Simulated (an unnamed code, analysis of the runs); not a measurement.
# From contact to tunnelling in a linear C chain

Aim: how does the conductance of a linear C chain fall as one bond is opened?

Program: the unnamed code. Level of theory: DFT PBE, plane waves, PAW; relaxation of a chain's period, in the first sound run; inputs show where later runs differ. Results are calculated unless marked as measured.

Most raw output is cut from this account.

**1. The starting structure**

The cell holds 1 atom: 1 C. Its edges and angles: a = 7.500 Å, b = 7.500 Å, c = 1.414 Å, α = 90.0°, β = 90.0°, γ = 90.0°. Vacuum lies along a and b. The structure's axis is c.

**2. Relaxation of atoms and period**

Band widths follow the bond lengths, so the chain is relaxed first. The atoms and the third cell vector are free; the box across stays fixed as vacuum. Moments are seeded so that a magnetic state can form if it lies lower. A Fermi-Dirac smearing is set since the result may be a metal. The pressure printed is a third of the stress's trace over the whole box, vacuum included; only the stress along the axis is relaxed.

File input.yaml:

```yaml
crystal:
  lattice:
    - [7.5, 0.0, 0.0]
    - [0.0, 7.5, 0.0]
    - [0.0, 0.0, 1.4136]
  atoms:
    - { symbol: C, position: [0.5, 0.5, 0.0], spin: 0.3 }
magnetization:
  spin_polarized: true
kpoints:
  mp_grid: { grid: [1, 1, 57] }
scf:
  occupations: { method: fermi_dirac, width: 0.05 }
hamiltonian:
  xc: pbe
relax:
  cell: { fix: [a, b, alpha, beta, gamma] }
  max_steps: 60
```

Run with:

```console
$ dft run input.yaml --threads 4 --pin off --max-ram 8192MiB --backend cpu --events-out ev --progress --plain --runs-dir out
```

The job ended after 3.6 s (4 threads of Intel Xeon Platinum 8488C (Sapphire Rapids), shared host; peak memory 0.37 GiB).

Relaxation path:

| step | energy less that of the first step (eV) | largest force component (eV/Å) | pressure (GPa) | volume (Å³) |
| --- | --- | --- | --- | --- |
| 1 | 0.0000 | 0.0000 | -6.62 | 79.52 |
| 2 | -0.3864 | 0.0000 | -3.76 | 75.64 |
| 3 | -0.5166 | 0.0000 | 0.53 | 71.76 |
| 4 | -0.5183 | 0.0000 | 0.01 | 72.16 |
| 5* | -0.5170 | 0.0000 | -0.02 | 72.16 |
| 6 | -0.5170 | 0.0000 | 0.01 | 72.14 |
| 7* | -0.5170 | 0.0000 | 0.01 | 72.14 |

Relaxation steps marked * repeat the geometry before them on a plane-wave basis chosen anew for their cell, so energy and pressure can jump there.

| cell as run | before | after | change |
| --- | --- | --- | --- |
| c (Å) | 1.414 | 1.283 | -9.3 % |

The relaxed structure:

```
C
1.0
     7.50000    0.00000    0.00000
     0.00000    7.50000    0.00000
     0.00000    0.00000    1.28252
C
1
Direct
  0.50000 0.50000 0.00000
```

Numbers from this step:

* energy at zero smearing: -249.9572 eV
* cell length along the wire: 1.283 Å

The cell's length comes to 1.283 Å with no moment.

**3. Bands of the perfect wire**

This step: DFT PBE, plane waves, PAW; channels and complex bands of a perfect chain (unnamed code).

At the relaxed period the Bloch states of the perfect chain are found at each energy: those that move forward count the open channels, and those that decay describe how a disturbance dies away inside the wire itself. An energy step of 0.035 eV is under the 0.039 eV that the program asks for its thermal average at 300 K.

File input.yaml:

```yaml
crystal:
  lattice:
    - [7.5, 0.0, 0.0]
    - [0.0, 7.5, 0.0]
    - [0.0, 0.0, 1.2825155506]
  atoms:
    - { symbol: C, position: [0.5, 0.5, 0.0] }
kpoints:
  mp_grid: { grid: [1, 1, 63] }
scf:
  occupations: { method: fermi_dirac, width: 0.05 }
hamiltonian:
  xc: pbe
output:
  transmission:
    e_range: [-2, 2]
    de: 0.035
    kmesh: [1, 1]
    reduced_basis: true
    leads: [[0, 0]]
```

It took 2.8 s on 4 threads; peak memory 0.37 GiB; 8.1 s of CPU time.

This step gave:

- energy at zero smearing: -249.9578 eV
- channels at the energy nearest the Fermi level, one spin: 2
- conductance of the lead as this run defines it: 2.000 G₀
- band gap: 0 eV

The open channels of the lead, one spin stays at 2 for energy from -2 to 1.99 eV.

The slowest values at each energy, most degenerate partners merged, listed up to 1.5 1/Å. The Im kz of the slowest decaying states by energy, zero at the Fermi level:

| energy (eV) | decay 1 (Å⁻¹) | decay 2 (Å⁻¹) | decay 3 (Å⁻¹) | decay 4 (Å⁻¹) |
| --- | --- | --- | --- | --- |
| -2.0000 | 0.866 | 1.27 | 1.47 | - |
| -1.7550 | 0.868 | 1.24 | 1.44 | 1.49 |
| -1.5100 | 0.869 | 1.22 | 1.42 | 1.47 |
| -1.2650 | 0.870 | 1.19 | 1.40 | 1.45 |
| -0.9850 | 0.870 | 1.16 | 1.37 | 1.42 |
| -0.7400 | 0.869 | 1.13 | 1.35 | 1.40 |
| -0.4950 | 0.867 | 1.10 | 1.32 | 1.38 |
| -0.2500 | 0.865 | 1.07 | 1.30 | 1.35 |
| -0.0050 | 0.863 | 1.04 | 1.27 | 1.33 |
| 0.2400 | 0.860 | 1.00 | 1.25 | 1.30 |
| 0.4850 | 0.856 | 0.970 | 1.22 | 1.28 |
| 0.7650 | 0.851 | 0.930 | 1.19 | 1.25 |
| 1.0100 | 0.846 | 0.894 | 1.17 | 1.22 |
| 1.2550 | 0.840 | 0.856 | 1.14 | 1.20 |
| 1.5000 | 0.817 | 0.833 | 1.11 | 1.17 |
| 1.7450 | 0.775 | 0.826 | 1.08 | 1.14 |

By hand: the program gives 2.7549 × 10^14 S/m² over the cell's cross-section of 56.25 Å² = 5.625 × 10^-19 m², so one cell conducts 1.550 × 10^-4 S. Divided by G0 = 2e²/h = 7.748 × 10^-5 S this is 2.00 G0, a resistance of 6.45 kΩ.

At the computed energy nearest the Fermi level there are 2 channels a spin, and the thermal average gives 2.00 G₀.

**4. Transmission, stretch of the bond -0.2 Å, k-mesh 1×1×6**

This step: DFT PBE, plane waves, PAW; transmission of a junction in a chain (unnamed code).

System of this step: linear C chain. The cell holds 16 atoms: 16 C. Cell: a = 7.500 Å, b = 7.500 Å, c = 20.320 Å, α = 90.0°, β = 90.0°, γ = 90.0°. Vacuum lies along a and b. The structure's axis is c.

The cell is now read as a scatterer between two semi-infinite leads, named by two sites one period apart. The scattering states in its self-consistent potential are matched to the leads' states at each energy. One point across is taken, as for a wire in vacuum.

File input.yaml:

```yaml
crystal:
  lattice:
    - [7.5, 0.0, 0.0]
    - [0.0, 7.5, 0.0]
    - [0.0, 0.0, 20.3202488094]
  atoms:
    - { symbol: C, position: [0.5, 0.5, 0.0] }
    - { symbol: C, position: [0.5, 0.5, 0.06311515] }
    - { symbol: C, position: [0.5, 0.5, 0.1262303] }
    - { symbol: C, position: [0.5, 0.5, 0.18934545] }
    - { symbol: C, position: [0.5, 0.5, 0.2524606] }
    - { symbol: C, position: [0.5, 0.5, 0.31557575] }
    - { symbol: C, position: [0.5, 0.5, 0.3786909] }
    - { symbol: C, position: [0.5, 0.5, 0.44180605] }
    - { symbol: C, position: [0.5, 0.5, 0.4950788] }
    - { symbol: C, position: [0.5, 0.5, 0.55819395] }
    - { symbol: C, position: [0.5, 0.5, 0.6213091] }
    - { symbol: C, position: [0.5, 0.5, 0.68442425] }
    - { symbol: C, position: [0.5, 0.5, 0.7475394] }
    - { symbol: C, position: [0.5, 0.5, 0.81065455] }
    - { symbol: C, position: [0.5, 0.5, 0.8737697] }
    - { symbol: C, position: [0.5, 0.5, 0.93688485] }
kpoints:
  mp_grid: { grid: [1, 1, 6] }
scf:
  occupations: { method: fermi_dirac, width: 0.05 }
hamiltonian:
  xc: pbe
output:
  transmission:
    e_range: [-2, 2]
    de: 0.035
    kmesh: [1, 1]
    reduced_basis: true
    leads: [[15, 0]]
  dos: { projected: true, e_range: [-4, 3] }
  write_potential: true
  write_density: true
  volumetric_format: npy
```

Elapsed: 11 s, on 4 threads; peak memory 1.6 GiB.

Numbers from this step:

```
energy at zero smearing                                      : -3997.4271 eV
transmission at the energy nearest the Fermi level, one spin : 1.870
step of the lead's Hamiltonian                               : 1.7 meV
conductance of the junction                                  : 1.870 G₀
```

Transmission, one spin against energy, zero at the Fermi level:

| energy (eV) | transmission, one spin |
| --- | --- |
| -2.00 | 1.76 |
| -1.90 | 1.76 |
| -1.79 | 1.77 |
| -1.69 | 1.77 |
| -1.58 | 1.78 |
| -1.48 | 1.79 |
| -1.37 | 1.80 |
| -1.23 | 1.81 |
| -1.12 | 1.82 |
| -1.02 | 1.83 |
| -0.92 | 1.84 |
| -0.81 | 1.84 |
| -0.70 | 1.85 |
| -0.60 | 1.86 |
| -0.49 | 1.86 |
| -0.39 | 1.87 |
| -0.28 | 1.87 |
| -0.18 | 1.87 |
| -0.07 | 1.87 |
| -0.01 | 1.87 |
| 0.07 | 1.87 |
| 0.17 | 1.87 |
| 0.28 | 1.87 |
| 0.38 | 1.86 |
| 0.48 | 1.86 |
| 0.59 | 1.85 |
| 0.69 | 1.85 |
| 0.80 | 1.84 |
| 0.91 | 1.84 |
| 1.01 | 1.83 |
| 1.11 | 1.83 |
| 1.22 | 1.83 |
| 1.36 | 1.82 |
| 1.47 | 1.82 |
| 1.57 | 1.81 |
| 1.68 | 1.81 |
| 1.78 | 1.81 |
| 1.89 | 1.81 |
| 1.99 | 1.81 |

The open channels of the lead, one spin stays at 2 for energy from -2 to 1.99 eV.

Projected DOS an atom over height of the atomic layer and energy from the Fermi level. Layers: C C C C C C C C C C C C C C C C (hydrogen named only where alone); broadened by a Gaussian of 0.15 eV, since few k-points sample the long cell.

Values in states/eV, 22 rows by 16 columns, each cell a mean:
```
0.095 0.086 0.105 0.075 0.117 0.065 0.125 0.062 0.062 0.125 0.065 0.117 0.075 0.105 0.086 0.095
0.204 0.127 0.273 0.076 0.304 0.074 0.285 0.115 0.115 0.285 0.074 0.304 0.076 0.273 0.127 0.204
0.219 0.170 0.265 0.134 0.290 0.123 0.291 0.136 0.136 0.291 0.123 0.290 0.134 0.265 0.170 0.219
0.206 0.180 0.230 0.158 0.249 0.144 0.262 0.137 0.137 0.262 0.144 0.249 0.158 0.230 0.180 0.206
0.217 0.197 0.237 0.179 0.255 0.162 0.272 0.149 0.149 0.272 0.162 0.255 0.179 0.237 0.197 0.217
0.151 0.139 0.163 0.127 0.175 0.114 0.188 0.104 0.104 0.188 0.114 0.175 0.127 0.163 0.139 0.151
0.161 0.148 0.174 0.135 0.187 0.124 0.201 0.106 0.106 0.201 0.124 0.187 0.135 0.174 0.148 0.161
0.232 0.211 0.254 0.191 0.273 0.174 0.293 0.153 0.153 0.293 0.174 0.273 0.191 0.254 0.211 0.232
0.233 0.199 0.265 0.172 0.289 0.157 0.301 0.150 0.150 0.301 0.157 0.289 0.172 0.265 0.199 0.233
0.256 0.184 0.322 0.134 0.356 0.124 0.349 0.154 0.154 0.349 0.124 0.356 0.134 0.322 0.184 0.256
0.178 0.127 0.225 0.090 0.251 0.082 0.247 0.105 0.105 0.247 0.082 0.251 0.090 0.225 0.127 0.178
0.157 0.243 0.089 0.274 0.099 0.222 0.179 0.125 0.125 0.179 0.222 0.099 0.274 0.089 0.243 0.157
0.231 0.360 0.136 0.392 0.167 0.304 0.286 0.179 0.179 0.286 0.304 0.167 0.392 0.136 0.360 0.231
0.234 0.372 0.151 0.362 0.242 0.229 0.363 0.167 0.167 0.363 0.229 0.242 0.362 0.151 0.372 0.234
0.194 0.365 0.106 0.324 0.251 0.145 0.379 0.134 0.134 0.379 0.145 0.251 0.324 0.106 0.365 0.194
0.196 0.143 0.199 0.198 0.130 0.219 0.182 0.119 0.119 0.182 0.219 0.130 0.198 0.199 0.143 0.196
0.368 0.128 0.422 0.303 0.162 0.442 0.239 0.205 0.205 0.239 0.442 0.162 0.303 0.422 0.128 0.368
0.410 0.158 0.415 0.400 0.173 0.407 0.388 0.188 0.188 0.388 0.407 0.173 0.400 0.415 0.158 0.410
0.331 0.127 0.317 0.347 0.128 0.296 0.366 0.130 0.130 0.366 0.296 0.128 0.347 0.317 0.127 0.331
0.187 0.359 0.285 0.139 0.284 0.366 0.175 0.175 0.175 0.175 0.366 0.284 0.139 0.285 0.359 0.187
0.247 0.604 0.471 0.175 0.411 0.595 0.316 0.240 0.240 0.316 0.595 0.411 0.175 0.471 0.604 0.247
0.225 0.617 0.555 0.180 0.299 0.636 0.478 0.173 0.173 0.478 0.636 0.299 0.180 0.555 0.617 0.225
```
Columns: height of the atomic layer (Å) from 0 to 19.0 (not evenly spaced); rows upwards: energy from the Fermi level (eV) from -3.98 to 1.47.

By hand: the program gives 2.5758 × 10^14 S/m² over the cell's cross-section of 56.25 Å² = 5.625 × 10^-19 m², so one cell conducts 1.449 × 10^-4 S. Divided by G0 = 2e²/h = 7.748 × 10^-5 S this is 1.87 G0, a resistance of 6.90 kΩ.

The conductance is 1.87 G₀, with 2 channels a spin open in the lead. The lead's Hamiltonian steps by 1.7 meV, which the program lets pass, though it counts in the error estimate.

**5. Transmission between the leads, stretch of the bond 0.3 Å, k-mesh 1×1×6**

The bond is now opened by 0.3 Å, the other bonds kept.

The cell differs from the one that the last finished run ended in (c 20.320 → 20.820 Å).

input.yaml, the sections that differ from step 4:

```yaml
crystal:
  lattice:
    - [7.5, 0.0, 0.0]
    - [0.0, 7.5, 0.0]
    - [0.0, 0.0, 20.8202488094]
  atoms:
    - { symbol: C, position: [0.5, 0.5, 0.0] }
    - { symbol: C, position: [0.5, 0.5, 0.061599434] }
    - { symbol: C, position: [0.5, 0.5, 0.123198869] }
    - { symbol: C, position: [0.5, 0.5, 0.184798303] }
    - { symbol: C, position: [0.5, 0.5, 0.246397738] }
    - { symbol: C, position: [0.5, 0.5, 0.307997172] }
    - { symbol: C, position: [0.5, 0.5, 0.369596606] }
    - { symbol: C, position: [0.5, 0.5, 0.431196041] }
    - { symbol: C, position: [0.5, 0.5, 0.507204525] }
    - { symbol: C, position: [0.5, 0.5, 0.568803959] }
    - { symbol: C, position: [0.5, 0.5, 0.630403394] }
    - { symbol: C, position: [0.5, 0.5, 0.692002828] }
    - { symbol: C, position: [0.5, 0.5, 0.753602262] }
    - { symbol: C, position: [0.5, 0.5, 0.815201697] }
    - { symbol: C, position: [0.5, 0.5, 0.876801131] }
    - { symbol: C, position: [0.5, 0.5, 0.938400566] }
# kpoints, scf, hamiltonian, output: as in step 4
```

Run time: 11 s. Hardware: 4 threads; peak memory 1.6 GiB.

This step gave:

| Quantity | Value |
| --- | --- |
| energy at zero smearing | -3997.7418 eV |
| transmission at the energy nearest the Fermi level, one spin | 1.697 |
| step of the lead's Hamiltonian | 2.6 meV |
| conductance of the junction | 1.697 G₀ |

Transmission, one spin against energy, zero at the Fermi level:

| energy (eV) | transmission, one spin |
| --- | --- |
| -2.000 | 1.47 |
| -1.790 | 1.49 |
| -1.615 | 1.50 |
| -1.405 | 1.53 |
| -1.195 | 1.56 |
| -0.985 | 1.60 |
| -0.810 | 1.63 |
| -0.600 | 1.66 |
| -0.390 | 1.68 |
| -0.215 | 1.69 |
| -0.005 | 1.70 |
| 0.205 | 1.69 |
| 0.415 | 1.68 |
| 0.590 | 1.67 |
| 0.800 | 1.66 |
| 1.010 | 1.64 |
| 1.185 | 1.63 |
| 1.395 | 1.62 |
| 1.605 | 1.61 |
| 1.815 | 1.61 |

Projected DOS an atom over height of the atomic layer and energy from the Fermi level. Layers: C C C C C C C C C C C C C C C C (hydrogen named only where alone); broadened by a Gaussian of 0.15 eV, since few k-points sample the long cell.

Values in states/eV, 22 rows by 16 columns, each cell a mean:
```
0.051 0.092 0.043 0.087 0.059 0.061 0.092 0.092 0.061 0.059 0.087 0.043 0.092 0.051 0.075 0.075
0.188 0.069 0.235 0.039 0.251 0.046 0.225 0.225 0.046 0.251 0.039 0.235 0.069 0.188 0.125 0.125
0.283 0.141 0.341 0.101 0.367 0.099 0.353 0.353 0.099 0.367 0.101 0.341 0.141 0.283 0.208 0.208
0.248 0.169 0.284 0.139 0.310 0.123 0.328 0.328 0.123 0.310 0.139 0.284 0.169 0.248 0.207 0.207
0.248 0.189 0.277 0.164 0.302 0.140 0.339 0.339 0.140 0.302 0.164 0.277 0.189 0.248 0.219 0.219
0.138 0.109 0.153 0.095 0.167 0.081 0.190 0.190 0.081 0.167 0.095 0.153 0.109 0.138 0.123 0.123
0.151 0.117 0.168 0.102 0.185 0.087 0.201 0.201 0.087 0.185 0.102 0.168 0.117 0.151 0.134 0.134
0.270 0.202 0.303 0.172 0.334 0.148 0.362 0.362 0.148 0.334 0.172 0.303 0.202 0.270 0.235 0.235
0.292 0.183 0.341 0.145 0.372 0.130 0.393 0.393 0.130 0.372 0.145 0.341 0.183 0.292 0.235 0.235
0.300 0.133 0.369 0.088 0.397 0.089 0.396 0.396 0.089 0.397 0.088 0.369 0.133 0.300 0.212 0.212
0.123 0.091 0.141 0.072 0.161 0.058 0.178 0.178 0.058 0.161 0.072 0.141 0.091 0.123 0.107 0.107
0.108 0.332 0.059 0.316 0.129 0.202 0.258 0.258 0.202 0.129 0.316 0.059 0.332 0.108 0.235 0.235
0.166 0.477 0.123 0.417 0.258 0.243 0.427 0.427 0.243 0.258 0.417 0.123 0.477 0.166 0.349 0.349
0.136 0.481 0.138 0.344 0.350 0.143 0.487 0.487 0.143 0.350 0.344 0.138 0.481 0.136 0.352 0.352
0.091 0.241 0.086 0.182 0.188 0.077 0.266 0.266 0.077 0.188 0.182 0.086 0.241 0.091 0.183 0.183
0.347 0.092 0.223 0.309 0.067 0.288 0.244 0.244 0.288 0.067 0.309 0.223 0.092 0.347 0.147 0.147
0.593 0.177 0.336 0.549 0.145 0.410 0.488 0.488 0.410 0.145 0.549 0.336 0.177 0.593 0.244 0.244
0.512 0.176 0.227 0.502 0.161 0.246 0.507 0.507 0.246 0.161 0.502 0.227 0.176 0.512 0.197 0.197
0.160 0.149 0.229 0.187 0.103 0.230 0.236 0.236 0.230 0.103 0.187 0.229 0.149 0.160 0.197 0.197
0.109 0.348 0.636 0.243 0.187 0.589 0.426 0.426 0.589 0.187 0.243 0.636 0.348 0.109 0.537 0.537
0.116 0.299 0.646 0.322 0.125 0.510 0.557 0.557 0.510 0.125 0.322 0.646 0.299 0.116 0.547 0.547
0.033 0.083 0.209 0.115 0.024 0.146 0.200 0.200 0.146 0.024 0.115 0.209 0.083 0.033 0.177 0.177
```
Columns: height of the atomic layer (Å) from 1.28 to 20.8 (not evenly spaced); rows upwards: energy from the Fermi level (eV) from -3.98 to 1.47.

The conductance is 1.70 G₀, with 2 channels a spin open in the lead. The conductance is 0.91 times that of the last run that gave one. The lead's Hamiltonian steps by 2.6 meV, which the program lets pass, though it counts in the error estimate.

**6. Landauer integrals**

This step: Landauer integrals over the computed T(E), interpolated linearly between its energies (analysis of the runs above).

Conductance and thermopower are moments of T(E) over the thermal window; sliding the window along E stands for a gate that leaves T(E) rigid.

Numbers from this step:

- conductance at 300 K, interpolated from T(E): 1.696 G₀
- thermopower at 300 K: -0.008357 μV/K
- Lorenz number over L0: 0.9990

T(E) held rigid; rough near sharp steps of T(E). The conductance at 300 K by shift of the leads' level:

shift of the leads' level (eV), conductance at 300 K (G₀) and a bar from the least value:
```
    -1.65       1.50 
    -1.55       1.51 ##
    -1.40       1.53 #####
    -1.30       1.55 #######
    -1.20       1.56 ##########
    -1.10       1.58 ############
    -0.95       1.61 ################
    -0.85       1.62 ###################
    -0.75       1.64 #####################
    -0.65       1.65 #######################
    -0.50       1.67 ##########################
    -0.40       1.68 ###########################
    -0.30       1.69 #############################
    -0.15       1.69 ##############################
    -0.05       1.70 ##############################
     0.05       1.70 ##############################
     0.15       1.69 ##############################
     0.30       1.69 #############################
     0.40       1.68 ############################
     0.50       1.68 ###########################
     0.65       1.67 ##########################
     0.75       1.66 #########################
     0.85       1.65 ########################
     0.95       1.65 #######################
     1.10       1.64 #####################
     1.20       1.63 ####################
     1.30       1.63 ###################
     1.40       1.62 ###################
     1.55       1.62 ##################
     1.65       1.61 #################
```

T(E) held rigid; rough near sharp steps of T(E). Table of thermopower at 300 K by shift of the leads' level:

shift of the leads' level (eV), thermopower at 300 K (μV/K) and a bar from the least value:
```
    -1.65     -0.532 #######
    -1.55     -0.614 #####
    -1.40     -0.717 ##
    -1.30     -0.765 #
    -1.20     -0.793 
    -1.10     -0.799 
    -0.95     -0.767 #
    -0.85     -0.721 ##
    -0.75     -0.659 ####
    -0.65     -0.584 ######
    -0.50     -0.455 #########
    -0.40     -0.364 ############
    -0.30     -0.271 ##############
    -0.15     -0.135 ##################
    -0.05     -0.049 ####################
     0.05      0.030 ######################
     0.15      0.101 ########################
     0.30      0.192 ###########################
     0.40      0.239 ############################
     0.50      0.276 #############################
     0.65      0.310 ##############################
     0.75      0.319 ##############################
     0.85      0.319 ##############################
     0.95      0.309 ##############################
     1.10      0.279 #############################
     1.20      0.250 ############################
     1.30      0.218 ###########################
     1.40      0.182 ##########################
     1.55      0.125 #########################
     1.65      0.088 ########################
```

The two levels move by half the bias each and T(E) is held rigid. Current from the zero-bias T(E) against bias:

| bias (V) | current from the zero-bias T(E) (μA) |
| --- | --- |
| 0.000 | 0 |
| 0.100 | 13.1 |
| 0.200 | 26.3 |
| 0.300 | 39.4 |
| 0.400 | 52.5 |
| 0.500 | 65.6 |
| 0.600 | 78.7 |
| 0.700 | 91.8 |
| 0.800 | 105 |
| 0.900 | 118 |
| 1.000 | 131 |
| 1.100 | 144 |
| 1.200 | 157 |
| 1.300 | 170 |
| 1.400 | 182 |
| 1.500 | 195 |
| 1.600 | 208 |
| 1.700 | 221 |
| 1.800 | 233 |
| 1.900 | 246 |
| 2.000 | 259 |

By hand, Mott's formula: S = −(π²k²T/3e) d ln T/dE, and π²k²T/3e = 7.33 μV/K × eV at 300 K. The computed T is 1.70 at -0.075 eV and 1.70 at +0.065 eV, so d ln T/dE ≈ 0.00160 per eV and S ≈ -0.0117 μV/K, against -0.00836 from the integrals.

The thermopower is -0.00836 μV/K. The Lorenz ratio is 1.00, where the Wiedemann-Franz law gives 1. Moving the level by up to 0.1 eV either way gives -0.091 to 0.067 μV/K.

(Part 1 of 3 ends here.)

[Logs are printed without paths, hosts, clocks, repeated set-up lines and the standing remarks that a program may print on its own settings, such as how far it seeks lower states.]

[Hosts, paths, dates, database ids (printed as entryN), source tags and the programs' standing remarks are cut or masked in the printed files.]
